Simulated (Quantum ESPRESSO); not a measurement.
# 2H-WTe2, 1 layer, rectangular cell, stepped through strain along the second axis, part 4 of 7

Aim: how the results for 2H-WTe2, 1 layer, rectangular cell change with strain along the second axis.

Quantum ESPRESSO 7.5; plane-wave DFT, PBE, GBRV ultrasoft pseudopotentials.

So far. Step 2 (Variable-cell relaxation of the reference):  The last row is no step: it is a fresh SCF in the final cell with a new plane-wave basis, -1 meV from the row before. Step 3 (Relaxing the ions, -4 %): The relaxation lowers the energy by 6 meV an atom.

## 6. Bands along a path, -4 %

Bands along a path place the edges.

m0.bands.in

```
&control
  prefix = 'm0.bands'
  outdir = './out'
  pseudo_dir = './pseudo'
  calculation = 'bands'
/
&system
  ibrav = 0
  nat = 6
  ntyp = 2
  ecutwfc = 40
  ecutrho = 200
  occupations = 'smearing'
  smearing = 'fd'
  degauss = 0.002
  nbnd = 32
/
&electrons
  conv_thr = 1e-07
  mixing_beta = 0.4
  electron_maxstep = 120
  mixing_mode = 'plain'
/
ATOMIC_SPECIES
  Te  127.6000  te_pbe_v1.uspp.F.UPF
  W   183.8400  w_pbe_v1.2.uspp.F.UPF
CELL_PARAMETERS angstrom
  3.56721192500000 0.00000000000000 0.00000000000000
  0.00000000000000 5.93182316448000 0.00000000000000
  0.00000000000000 0.00000000000000 18.98363184400000
ATOMIC_POSITIONS crystal
  Te  0.999999999900 0.334565142200 0.402637063000
  Te  0.500000000000 0.834565087700 0.402637046200
  W   0.000000000000 -0.002463594700 0.500000000000
  W   0.500000000000 0.497536468200 0.500000000000
  Te  0.999999999900 0.334565142200 0.597362937000
  Te  0.500000000000 0.834565087700 0.597362953800
K_POINTS crystal_b
5
  0.0000000000 0.0000000000 0.0000000000 12
  0.5000000000 0.0000000000 0.0000000000 12
  0.5000000000 0.5000000000 0.0000000000 12
  0.0000000000 0.5000000000 0.0000000000 12
  0.0000000000 0.0000000000 0.0000000000 1
```

Launch:

```bash
> cp -r out/m0.scf.save out/m0.bands.save
> cp out/m0.scf.xml out/m0.bands.xml
> OMP_NUM_THREADS=1 mpirun -n 4 pw.x -nk 4 -in m0.bands.in > m0.bands.out
```

What it wrote:

```text
[banner, memory and clock lines left out]
Program PWSCF v.7.5 starts

          URL

     Atomic positions and unit cell read from directory:
     ./out/m0.bands.save/

     Found identity + ( -0.5000  0.5000 -0.0000) symmetry
     This is a supercell, fractional translations are disabled
     Message from routine setup:
     using ibrav=0 with symmetry is DISCOURAGED, use correct ibrav instead

     G-vector sticks info

     bravais-lattice index     =            0
     lattice parameter (alat)  =       6.7411  a.u.
     unit-cell volume          =    2710.7721 (a.u.)^3
     number of atoms/cell      =            6
     number of atomic types    =            2
     number of electrons       =        52.00
     number of Kohn-Sham states=           32
     kinetic-energy cutoff     =      40.0000  Ry
     charge density cutoff     =     200.0000  Ry
     Exchange-correlation= SLA  PW   PBE  PBE
                           (   1   4   3   4   0   0   0)

     celldm(1)=   6.741054  celldm(2)=   0.000000  celldm(3)=   0.000000
     celldm(4)=   0.000000  celldm(5)=   0.000000  celldm(6)=   0.000000

     crystal axes: (cart. coord. in units of alat)
               a(1) = (   1.000000   0.000000   0.000000 )
               a(2) = (   0.000000   1.662874   0.000000 )
               a(3) = (   0.000000   0.000000   5.321700 )

     reciprocal axes: (cart. coord. in units 2 pi/alat)
               b(1) = (  1.000000  0.000000  0.000000 )
               b(2) = (  0.000000  0.601369  0.000000 )
               b(3) = (  0.000000  0.000000  0.187910 )

     PseudoPot. # 1 for Te read from file:
     ./pseudo/te_pbe_v1.uspp.F.UPF
     Pseudo is Ultrasoft + core correction, Zval =  6.0
     Generated by new atomic code, or converted to UPF format
     Using radial grid of  891 points,  5 beta functions with:
                l(1) =   0
                l(2) =   0
                l(3) =   1
                l(4) =   1
                l(5) =   2
     Q(r) pseudized with  6 coefficients,  rinner =    1.800   1.800   1.800
                                                       1.800   1.800

     PseudoPot. # 2 for W  read from file:
     ./pseudo/w_pbe_v1.2.uspp.F.UPF
     Pseudo is Ultrasoft + core correction, Zval = 14.0
     Generated by new atomic code, or converted to UPF format
     Using radial grid of  923 points,  8 beta functions with:
                l(1) =   0
                l(2) =   0
                l(3) =   0
                l(4) =   1
                l(5) =   1
                l(6) =   2
                l(7) =   2
                l(8) =   3
     Q(r) pseudized with  6 coefficients,  rinner =    1.350   1.350   1.350
                                                       1.350   1.350   1.350
                                                       1.350

     atomic species   valence    mass     pseudopotential
     Te                6.00   127.60000     Te( 1.00)
     W                14.00   183.84000     W ( 1.00)

      4 Sym. Ops. (no inversion) found

   Cartesian axes

     site n.     atom                  positions (alat units)
         1        Te     tau(   1) = (   1.0000000   0.5563396   2.1427137  )
         2        Te     tau(   2) = (   0.5000000   1.3877764   2.1427136  )
         3        W      tau(   3) = (   0.0000000  -0.0040966   2.6608500  )
         4        W      tau(   4) = (   0.5000000   0.8273403   2.6608500  )
         5        Te     tau(   5) = (   1.0000000   0.5563396   3.1789864  )
         6        Te     tau(   6) = (   0.5000000   1.3877764   3.1789865  )

     number of k points=    49  Fermi-Dirac smearing, width (Ry)=  0.0020
                       cart. coord. in units 2pi/alat
        k(    1) = (   0.0000000   0.0000000   0.0000000), wk =   0.0408163
        k(    2) = (   0.0416667   0.0000000   0.0000000), wk =   0.0408163
        k(    3) = (   0.0833333   0.0000000   0.0000000), wk =   0.0408163
        k(    4) = (   0.1250000   0.0000000   0.0000000), wk =   0.0408163
        k(    5) = (   0.1666667   0.0000000   0.0000000), wk =   0.0408163
        k(    6) = (   0.2083333   0.0000000   0.0000000), wk =   0.0408163
        k(    7) = (   0.2500000   0.0000000   0.0000000), wk =   0.0408163
        k(    8) = (   0.2916667   0.0000000   0.0000000), wk =   0.0408163
        k(    9) = (   0.3333333   0.0000000   0.0000000), wk =   0.0408163
        k(   10) = (   0.3750000   0.0000000   0.0000000), wk =   0.0408163
        k(   11) = (   0.4166667   0.0000000   0.0000000), wk =   0.0408163
        k(   12) = (   0.4583333   0.0000000   0.0000000), wk =   0.0408163
        k(   13) = (   0.5000000   0.0000000   0.0000000), wk =   0.0408163
        k(   14) = (   0.5000000   0.0250570   0.0000000), wk =   0.0408163
        k(   15) = (   0.5000000   0.0501140   0.0000000), wk =   0.0408163
        k(   16) = (   0.5000000   0.0751711   0.0000000), wk =   0.0408163
        k(   17) = (   0.5000000   0.1002281   0.0000000), wk =   0.0408163
        k(   18) = (   0.5000000   0.1252851   0.0000000), wk =   0.0408163
        k(   19) = (   0.5000000   0.1503421   0.0000000), wk =   0.0408163
        k(   20) = (   0.5000000   0.1753992   0.0000000), wk =   0.0408163
        k(   21) = (   0.5000000   0.2004562   0.0000000), wk =   0.0408163
        k(   22) = (   0.5000000   0.2255132   0.0000000), wk =   0.0408163
        k(   23) = (   0.5000000   0.2505702   0.0000000), wk =   0.0408163
        k(   24) = (   0.5000000   0.2756273   0.0000000), wk =   0.0408163
        k(   25) = (   0.5000000   0.3006843   0.0000000), wk =   0.0408163
        k(   26) = (   0.4583333   0.3006843   0.0000000), wk =   0.0408163
        k(   27) = (   0.4166667   0.3006843   0.0000000), wk =   0.0408163
        k(   28) = (   0.3750000   0.3006843   0.0000000), wk =   0.0408163
        k(   29) = (   0.3333333   0.3006843   0.0000000), wk =   0.0408163
        k(   30) = (   0.2916667   0.3006843   0.0000000), wk =   0.0408163
        k(   31) = (   0.2500000   0.3006843   0.0000000), wk =   0.0408163
        k(   32) = (   0.2083333   0.3006843   0.0000000), wk =   0.0408163
        k(   33) = (   0.1666667   0.3006843   0.0000000), wk =   0.0408163
        k(   34) = (   0.1250000   0.3006843   0.0000000), wk =   0.0408163
        k(   35) = (   0.0833333   0.3006843   0.0000000), wk =   0.0408163
        k(   36) = (   0.0416667   0.3006843   0.0000000), wk =   0.0408163
        k(   37) = (   0.0000000   0.3006843   0.0000000), wk =   0.0408163
        k(   38) = (   0.0000000   0.2756273   0.0000000), wk =   0.0408163
        k(   39) = (   0.0000000   0.2505702   0.0000000), wk =   0.0408163
        k(   40) = (   0.0000000   0.2255132   0.0000000), wk =   0.0408163
[...]
0.7309   0.7310   2.7699   2.7700   3.1571   3.1571   4.2629   4.2630

          k = 0.3750 0.3007 0.0000 ( 11594 PWs)   bands (ev):

   -72.9543 -72.9543 -37.2131 -37.2131 -37.1724 -37.1724 -37.1062 -37.1062
   -10.1947 -10.1947  -9.8056  -9.8056  -4.6344  -4.6344  -3.6337  -3.6337
    -2.7562  -2.7562  -1.3501  -1.3501  -0.8092  -0.8092  -0.3584  -0.3584
     0.6520   0.6520   2.6516   2.6516   3.1870   3.1870   4.0707   4.0707

          k = 0.3333 0.3007 0.0000 ( 11596 PWs)   bands (ev):

   -72.9545 -72.9544 -37.2059 -37.2059 -37.1734 -37.1733 -37.1076 -37.1076
   -10.3508 -10.3508  -9.8921  -9.8921  -4.3295  -4.3295  -3.4055  -3.4055
    -2.8434  -2.8434  -1.4361  -1.4361  -0.6678  -0.6678  -0.5030  -0.5029
     0.5802   0.5802   2.5164   2.5164   3.2063   3.2063   3.8225   3.8225

          k = 0.2917 0.3007 0.0000 ( 11596 PWs)   bands (ev):

   -72.9547 -72.9546 -37.1973 -37.1973 -37.1745 -37.1745 -37.1093 -37.1093
   -10.5174 -10.5174  -9.9875  -9.9875  -3.9935  -3.9935  -3.1363  -3.1363
    -2.9543  -2.9543  -1.5290  -1.5290  -0.6139  -0.6139  -0.5029  -0.5029
     0.5231   0.5232   2.3883   2.3883   3.2062   3.2062   3.5689   3.5689

          k = 0.2500 0.3007 0.0000 ( 11566 PWs)   bands (ev):

   -72.9548 -72.9548 -37.1878 -37.1878 -37.1756 -37.1756 -37.1112 -37.1112
   -10.6816 -10.6816 -10.0842 -10.0842  -3.6672  -3.6672  -3.0690  -3.0690
    -2.8412  -2.8412  -1.6172  -1.6172  -0.6737  -0.6737  -0.3338  -0.3338
     0.4807   0.4807   2.2890   2.2890   3.1864   3.1864   3.3461   3.3461

          k = 0.2083 0.3007 0.0000 ( 11578 PWs)   bands (ev):

   -72.9550 -72.9550 -37.1781 -37.1781 -37.1768 -37.1767 -37.1136 -37.1136
   -10.8336 -10.8336 -10.1759 -10.1759  -3.4555  -3.4555  -3.0991  -3.0991
    -2.5413  -2.5412  -1.6841  -1.6841  -0.6752  -0.6752  -0.1889  -0.1889
     0.4456   0.4456   2.2395   2.2395   3.1519   3.1519   3.1845   3.1845

          k = 0.1667 0.3007 0.0000 ( 11570 PWs)   bands (ev):

   -72.9552 -72.9552 -37.1778 -37.1778 -37.1684 -37.1684 -37.1164 -37.1164
   -10.9661 -10.9661 -10.2574 -10.2574  -3.4865  -3.4865  -2.9290  -2.9290
    -2.2787  -2.2787  -1.6921  -1.6921  -0.6185  -0.6185  -0.1029  -0.1029
     0.4058   0.4058   2.2558   2.2558   3.1109   3.1109   3.1121   3.1121

          k = 0.1250 0.3007 0.0000 ( 11578 PWs)   bands (ev):

   -72.9554 -72.9553 -37.1788 -37.1788 -37.1593 -37.1593 -37.1196 -37.1196
   -11.0739 -11.0739 -10.3245 -10.3245  -3.5861  -3.5861  -2.7384  -2.7384
    -2.1348  -2.1348  -1.5664  -1.5664  -0.5123  -0.5123  -0.1041  -0.1041
     0.3489   0.3489   2.3381   2.3381   3.0794   3.0794   3.1356   3.1356

          k = 0.0833 0.3007 0.0000 ( 11574 PWs)   bands (ev):

   -72.9555 -72.9555 -37.1796 -37.1796 -37.1509 -37.1509 -37.1233 -37.1233
   -11.1532 -11.1532 -10.3744 -10.3744  -3.6731  -3.6731  -2.6027  -2.6027
    -2.1062  -2.1062  -1.3204  -1.3204  -0.3761  -0.3761  -0.1971  -0.1971
     0.2704   0.2704   2.4568   2.4568   3.0688   3.0688   3.2348   3.2348

          k = 0.0417 0.3007 0.0000 ( 11598 PWs)   bands (ev):

   -72.9556 -72.9555 -37.1801 -37.1801 -37.1444 -37.1444 -37.1271 -37.1271
   -11.2018 -11.2018 -10.4051 -10.4051  -3.7295  -3.7295  -2.5260  -2.5260
    -2.1112  -2.1112  -1.0599  -1.0598  -0.3520  -0.3520  -0.2414  -0.2414
     0.1799   0.1799   2.5550   2.5550   3.0863   3.0863   3.3467   3.3467

          k = 0.0000 0.3007 0.0000 ( 11598 PWs)   bands (ev):

   -72.9556 -72.9556 -37.1803 -37.1803 -37.1412 -37.1412 -37.1293 -37.1292
   -11.2181 -11.2181 -10.4155 -10.4155  -3.7489  -3.7489  -2.5016  -2.5016
    -2.1152  -2.1152  -0.9179  -0.9179  -0.4582  -0.4582  -0.1723  -0.1723
     0.1272   0.1272   2.5903   2.5903   3.1024   3.1024   3.3961   3.3962

          k = 0.0000 0.2756 0.0000 ( 11586 PWs)   bands (ev):

   -72.9559 -72.9553 -37.1818 -37.1787 -37.1433 -37.1391 -37.1373 -37.1211
   -11.3586 -11.0702 -10.5124 -10.3140  -3.8764  -3.6390  -2.7332  -2.3038
    -2.2543  -1.9476  -1.0249  -0.8061  -0.5564  -0.3426  -0.2555  -0.0917
     0.0548   0.1952   2.5495   2.6657   3.0275   3.1923   3.3458   3.4678

          k = 0.0000 0.2506 0.0000 ( 11586 PWs)   bands (ev):

   -72.9562 -72.9550 -37.1835 -37.1771 -37.1455 -37.1451 -37.1370 -37.1132
   -11.4903 -10.9164 -10.6036 -10.2092  -4.0075  -3.5815  -2.9152  -2.5083
    -2.0049  -1.8036  -1.1259  -0.6909  -0.6360  -0.3390  -0.2146  -0.0157
    -0.0144   0.2527   2.5388   2.7778   2.9692   3.2953   3.3225   3.5551

          k = 0.0000 0.2255 0.0000 ( 11592 PWs)   bands (ev):

   -72.9565 -72.9547 -37.1849 -37.1756 -37.1529 -37.1475 -37.1350 -37.1054
   -11.6121 -10.7588 -10.6882 -10.1025  -4.1352  -3.6370  -2.9880  -2.7219
    -1.7601  -1.6824  -1.2198  -0.6980  -0.5741  -0.4207  -0.0828  -0.0726
     0.0535   0.2963   2.5524   2.9262   2.9282   3.3323   3.4087   3.6524

          k = 0.0000 0.2005 0.0000 ( 11568 PWs)   bands (ev):

   -72.9568 -72.9544 -37.1863 -37.1741 -37.1599 -37.1494 -37.1329 -37.0980
   -11.7232 -10.7655 -10.5997  -9.9960  -4.2556  -3.8038  -2.9542  -2.9372
    -1.5814  -1.5245  -1.3058  -0.7450  -0.4985  -0.4577  -0.1129   0.0430
     0.1146   0.3255   2.5855   2.9043   3.1066   3.3795   3.5294   3.7551

          k = 0.0000 0.1754 0.0000 ( 11582 PWs)   bands (ev):

   -72.9570 -72.9541 -37.1879 -37.1727 -37.1665 -37.1512 -37.1312 -37.0914
   -11.8228 -10.8349 -10.4420  -9.8917  -4.3659  -4.0158  -3.1471  -2.8798
    -1.4975  -1.3832  -1.3019  -0.7797  -0.5711  -0.3440  -0.1304   0.1535
     0.1664   0.3418   2.6334   2.8963   3.3122   3.4657   3.6538   3.8580

          k = 0.0000 0.1503 0.0000 ( 11577 PWs)   bands (ev):

   -72.9572 -72.9539 -37.1891 -37.1725 -37.1715 -37.1529 -37.1295 -37.0851
   -11.9102 -10.8958 -10.2894  -9.7922  -4.4643  -4.2339  -3.3448  -2.8022
    -1.4513  -1.4275  -1.0960  -0.8046  -0.6366  -0.2358  -0.1235   0.2086
     0.2430   0.3481   2.6926   2.9016   3.5345   3.5888   3.7778   3.9566

          k = 0.0000 0.1253 0.0000 ( 11571 PWs)   bands (ev):

   -72.9574 -72.9537 -37.1900 -37.1777 -37.1705 -37.1543 -37.1281 -37.0797
   -11.9850 -10.9480 -10.1461  -9.7003  -4.5495  -4.4408  -3.5244  -2.7350
    -1.5097  -1.3695  -0.9106  -0.8221  -0.6941  -0.1360  -0.0942   0.2418
     0.3097   0.3473   2.7606   2.9169   3.7406   3.7639   3.8968   4.0465

          k = 0.0000 0.1002 0.0000 ( 11559 PWs)   bands (ev):

   -72.9576 -72.9535 -37.1908 -37.1823 -37.1696 -37.1556 -37.1268 -37.0749
   -12.0468 -10.9911 -10.0171  -9.6190  -4.6259  -4.6204  -3.6803  -2.6823
    -1.5580  -1.3222  -0.8340  -0.7501  -0.7423  -0.0483  -0.0478   0.2666
     0.3425   0.3555   2.8351   2.9379   3.9079   3.9906   4.0055   4.1240

          k = 0.0000 0.0752 0.0000 ( 11583 PWs)   bands (ev):

   -72.9578 -72.9534 -37.1915 -37.1858 -37.1690 -37.1566 -37.1259 -37.0715
   -12.0951 -11.0249  -9.9082  -9.5515  -4.7806  -4.6762  -3.8076  -2.6444
    -1.5958  -1.2852  -0.8417  -0.7807  -0.6189   0.0048   0.0253   0.2843
     0.3360   0.3843   2.9134   2.9605   4.0728   4.0982   4.1777   4.1861

          k = 0.0000 0.0501 0.0000 ( 11617 PWs)   bands (ev):

   -72.9579 -72.9533 -37.1921 -37.1887 -37.1685 -37.1574 -37.1253 -37.0691
   -12.1298 -11.0491  -9.8249  -9.5008  -4.8975  -4.7165  -3.9018  -2.6195
    -1.6230  -1.2585  -0.8464  -0.8086  -0.5212   0.0541   0.0802   0.2959
     0.3296   0.4007   2.9799   2.9893   4.1390   4.1694   4.2144   4.2311

          k = 0.0000 0.0251 0.0000 ( 11601 PWs)   bands (ev):

   -72.9579 -72.9532 -37.1922 -37.1903 -37.1682 -37.1577 -37.1249 -37.0674
   -12.1507 -11.0637  -9.7725  -9.4692  -4.9705  -4.7408  -3.9599  -2.6056
    -1.6394  -1.2423  -0.8489  -0.8254  -0.4608   0.0890   0.1144   0.3025
     0.3252   0.4089   2.9933   3.0496   4.1145   4.1873   4.2145   4.2582

          k = 0.0000 0.0000 0.0000 ( 11591 PWs)   bands (ev):

   -72.9579 -72.9532 -37.1923 -37.1908 -37.1680 -37.1579 -37.1245 -37.0668
   -12.1577 -11.0685  -9.7546  -9.4585  -4.9953  -4.7489  -3.9794  -2.6012
    -1.6449  -1.2368  -0.8496  -0.8309  -0.4403   0.1015   0.1261   0.3046
     0.3236   0.4113   2.9980   3.0737   4.1061   4.1334   4.2299   4.2672

     XML data file, pseudopotentials, collected wavefunctions

                                        0.00s GPU  (     719 calls)
```

It took 1.8 min on 4 MPI ranks of Arm Neoverse V1, shared host; peak memory 0.58 GiB.

Read from the output:

* valence top, on the run's zero: 1.058 eV
* conduction bottom, on the run's zero: 2.239 eV
* gap by band count: 1.182 eV

Band numbers count within the set of bands kept for display. Electronic bands along the path, in eV, zero at the highest filled level of the SCF mesh; v1 is the highest filled band, c1 the lowest empty one:

| point | v4 | v3 | v2 | v1 | c1 | c2 | c3 | c4 |
| --- | --- | --- | --- | --- | --- | --- | --- | --- |
| Γ | -0.91 | -0.73 | -0.71 | -0.63 | 1.96 | 2.04 | 3.07 | 3.10 |
| halfway | -1.38 | -1.02 | -0.66 | -0.12 | 1.52 | 1.57 | 1.95 | 2.19 |
| X | -1.82 | -1.82 | -0.27 | -0.27 | 1.58 | 1.58 | 1.92 | 1.92 |
| halfway | -1.96 | -1.96 | -0.30 | -0.30 | 1.77 | 1.77 | 1.95 | 1.95 |
| S | -1.10 | -1.10 | -0.21 | -0.21 | 1.83 | 1.83 | 2.09 | 2.09 |
| halfway | -1.37 | -1.37 | -0.56 | -0.56 | 1.25 | 1.25 | 2.15 | 2.15 |
| Y | -1.21 | -1.21 | -0.91 | -0.91 | 1.55 | 1.55 | 2.06 | 2.06 |
| halfway | -1.16 | -0.83 | -0.79 | -0.69 | 1.65 | 1.86 | 2.50 | 2.55 |
| Γ | -0.91 | -0.73 | -0.71 | -0.63 | 1.96 | 2.04 | 3.07 | 3.10 |

Along this path the valence top lies between Γ and X and the conduction bottom between S and Y.

[end of part 4 of 7]

[Logs are printed without paths, hosts, clocks, repeated set-up lines and the standing remarks that a program may print on its own settings, such as how far it seeks lower states.]

[Hosts, paths, dates, database ids (printed as entryN), source tags and the programs' standing remarks are cut or masked in the printed files.]

[Maps of the electrostatic potential energy from the unnamed code leave out the sawtooth potential of an applied field or a dipole correction, so their vacuum need not be flat; planar profiles and work functions include it.]
